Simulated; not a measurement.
# SnTe2 monolayer (2H) under uniaxial strain along the armchair direction, normal to a, with the width clamped, part 2 of 2

Wanted: the shifts of the zone-centre modes of SnTe2 monolayer (2H) with strain.

DFT PBE, scalar-relativistic, plane waves, PAW; PAW set soft_1.

So far, highest optical mode at the zone centre (no LO-TO term) (cm⁻¹): step 5 (zone-centre response at rest) 105; step 7 (strain 5 %) 93.3.

## Step 8: Relaxation of a member: uniaxial strain of -3 % along the armchair direction, normal to a, with the width clamped

The cell takes a uniaxial strain of -3 % along the armchair direction, normal to a, with the width clamped. The cell is held, and the atoms relax in it.

The input, input.yaml:

```yaml
crystal:
  lattice:
    - [3.8021824467, 0.0, 0.0]
    - [-1.9010912234, 3.194002991, 0.0]
    - [0.0, 0.0, 32.41096548]
  atoms:
    - { symbol: Sn, position: [0.3306237503, 0.6612475006, 0.3085375537] }
    - { symbol: Te, position: [0.6680214581, 0.3360429163, 0.3752942509] }
    - { symbol: Te, position: [0.6680214581, 0.3360429163, 0.2417808565] }
  periodic: [true, true, false]
kpoints:
  mp_grid: { grid: [12, 12, 1] }
hamiltonian:
  xc: pbe
  pseudopotentials: { kind: paw, paw: { folder: soft_1 } }
scf:
  occupations: { method: methfessel_paxton, width: 0.2 }
output:
  forces: true
  stress: true
  eigenvalues: true
relax:
  adjacent_minimum: "off"
  f_tol: 0.001
  max_steps: 60
```

Launch:

```bash
dft run input.yaml --threads 4 --pin off --max-ram 16384MiB --backend cpu --events-out ev --progress --plain --runs-dir out
```

Wall time 54 s (4 threads of Arm Neoverse V1, shared host); peak memory 0.91 GiB.

Step by step:

| step | energy less that of the first step (eV) | largest force component (eV/Å) |
| --- | --- | --- |
| 1 | 0.0000 | 0.0338 |
| 2 | -0.0003 | 0.0240 |
| 3 | -0.0004 | 0.0068 |
| 4 | -0.0004 | 0.0010 |
| 5 | -0.0004 | 0.0000 |

Forces are held to the 4 operations that the run works with; a distortion that breaks them can't arise in this run.

Final coordinates:

```xyz
3
Lattice="3.8022 0.0000 0.0000 -1.9011 3.1940 0.0000 0.0000 0.0000 32.4110" Properties=species:S:1:pos:R:3
Sn    0.0000    2.1040   10.0000
Te    1.9011    1.0773   12.1700
Te    1.9011    1.0773    7.8300
```

Numbers from this step:

| Property | Result |
| --- | --- |
| area per atom | 4.048 Å² |

The largest force component left is 0.029 meV/Å.

## Step 9: Zone-centre modes of the member: uniaxial strain of -3 % along the armchair direction, normal to a, with the width clamped

The zone-centre modes follow for uniaxial strain of -3 % along the armchair direction, normal to a, with the width clamped.

input.yaml, the sections that differ from step 8:

```yaml
crystal:
  lattice:
    - [3.8021824467, 0.0, 0.0]
    - [-1.9010912234, 3.194002991, 0.0]
    - [0.0, 0.0, 32.41096548]
  atoms:
    - { symbol: Sn, position: [0.3293643047, 0.6587286093, 0.3085375537] }
    - { symbol: Te, position: [0.668651181, 0.3373023619, 0.3754891936] }
    - { symbol: Te, position: [0.668651181, 0.3373023619, 0.2415859138] }
  periodic: [true, true, false]
output:
  eigenvalues: true
phonons:
  method: dfpt
# kpoints, hamiltonian, scf: as in step 8
# relax: removed
```

Run time: 2.3 min. Hardware: 4 threads; peak memory 1.9 GiB.

Numbers from this step:

```yaml
sum_rule_residual_before_enforcement: 2.05e-4 eV/Å²
highest_optical_mode_at_the_zone_centre_no_lo_to_term: 111.7 cm⁻¹
lowest_optical_zone_centre_mode: 54.96 cm⁻¹
```

Patterns of degenerate modes are one choice out of their space. The modes at Γ (shares of kinetic energy by element, %):

| mode | frequency (cm⁻¹) | symmetry | Sn % | Te % |
| --- | --- | --- | --- | --- |
| 1 | 0.0 | acoustic | 32 | 68 |
| 2 | 0.0 | acoustic | 32 | 68 |
| 3 | 0.0 | acoustic | 32 | 68 |
| 4 | 55.0 | B1 | 0 | 100 |
| 5 | 57.4 | A2 | 0 | 100 |
| 6 | 86.1 | A1 | 67 | 33 |
| 7 | 88.2 | B2 | 68 | 32 |
| 8 | 103.0 | A1 | 1 | 99 |
| 9 | 111.7 | B1 | 68 | 32 |

The lowest optical mode is real, 55.0 cm⁻¹, and the highest lies at 111.7 cm⁻¹.

Between step 5 and this run (strain -3 %) the value for the highest optical mode at the zone centre (no LO-TO term) moves from 105 cm⁻¹ to 112 cm⁻¹ (+6 %).

## Step 10: All members side by side

The members are set side by side, also those not shown above.

Energies are extrapolated to zero smearing, and E0 is that at rest; the cell is clamped and the atoms are relaxed; all runs use 12×12×1 k points and Methfessel-Paxton smearing of 0.2 eV. State of the crystal along the series:

| strain (%) | E - E0 (meV/atom) |
| --- | --- |
| -3 | 2.398 |
| -2 | 0.8234 |
| -1 | 0.09973 |
| 0 | 0 |
| 1 | 0.3126 |
| 2 | 0.8646 |
| 3 | 1.518 |
| 4 | 2.454 |
| 5 | 4.04 |

Optical modes are counted from below at rest and tracked from member to member by their patterns, and modes that stay within 0.3 cm⁻¹ of each other stand once; labels, where given, are those at rest, then, where named, those of the strained cell; the cell is clamped and the atoms are relaxed; all runs use 12×12×1 k points and Methfessel-Paxton smearing of 0.2 eV. Optical modes along the series:

| strain (%) | optical mode 1 E'' to A2 single part (cm⁻¹) | optical mode 2 E'' single part (cm⁻¹) | optical mode 3 E' single part (cm⁻¹) | optical mode 4 E' to A1 single part (cm⁻¹) | optical mode 5 A1' to A1 (cm⁻¹) | optical mode 6 A2'' (cm⁻¹) |
| --- | --- | --- | --- | --- | --- | --- |
| -3 | 57.41 | 54.96 | 88.25 | 86.09 | 103 | 111.7 |
| -2 | 55.72 | 54.18 | 86.7 | 85.56 | 106.1 | 110.3 |
| -1 | 54.31 | 53.52 | 85.13 | 84.63 | 106.7 | 108.3 |
| 0 | 53.04 | 53.04 | 83.68 | 83.68 | 103.5 | 105.4 |
| 1 | 51.67 | 52.69 | 82.61 | 83.15 | 96.75 | 101.9 |
| 2 | 50 | 52.37 | 82.39 | 83.48 | 89.71 | 98.34 |
| 3 | 48.05 | 51.91 | 83.44 | 85.06 | 87.77 | 95.57 |
| 4 | 46.11 | 50.89 | 84.69 | 85.06 | 91.92 | 94.06 |
| 5 | 44.31 | 49.3 | 84.57 | 84.39 | 93.28 | 93.02 |

Value and slope at zero strain of a cubic (a lower polynomial where under five rows exist) through the rows within 2 % of rest. Slopes at rest:

| mode | frequency (cm⁻¹) | shift per percent of strain (cm⁻¹) |
| --- | --- | --- |
| optical mode 1 E'' to A2 single part | 53 | -1.28 |
| optical mode 2 E'' single part | 53 | -0.4 |
| optical mode 3 E' single part | 83.7 | -1.32 |
| optical mode 4 E' to A1 single part | 83.7 | -0.81 |
| optical mode 5 A1' to A1 | 103.2 | -5.24 |
| optical mode 6 A2'' | 105.4 | -3.24 |

## Step 11: Summary of results

```yaml
members: 9
highest_optical_mode_at_the_zone_centre_no_lo_to_term_at_rest: 105.4 cm⁻¹
optical_mode_3_e_single_part_shift_per_percent: -1.32 cm⁻¹
optical_mode_4_e_to_a1_single_part_shift_per_percent: -0.81 cm⁻¹
optical_mode_5_a1_to_a1_shift_per_percent: -5.24 cm⁻¹
optical_mode_6_a2_shift_per_percent: -3.24 cm⁻¹
```

What this shows: The strain lowers the symmetry: the level at 83.7 cm⁻¹ splits, into 84.6 and 84.4 cm⁻¹ at +5 %. Within 2 % of rest several modes bend away from a straight line, so single slopes hold only near rest. The width is clamped, so the contraction across the strain that a free sheet shows is left out. These are harmonic frequencies at zero temperature: anharmonic shifts, linewidths and thermal expansion are left out. Spin-orbit coupling is left out, which can matter for the heavy elements here. With no gap, or one that is small against the smearing, the frequencies hang on the k mesh and the smearing, most of all near Kohn anomalies. A semilocal functional can close a gap that the real compound would have, so the metallic treatment may be an artefact of the level. The starting cell was built on a prototype and not taken from a measurement. Only the zone centre was solved, so an instability at another wavevector cannot show here.

[Logs are printed without paths, hosts, clocks, repeated set-up lines and the standing remarks that a program may print on its own settings, such as how far it seeks lower states.]

[Hosts, paths, dates, database ids (printed as entryN), source tags and the programs' standing remarks are cut or masked in the printed files.]
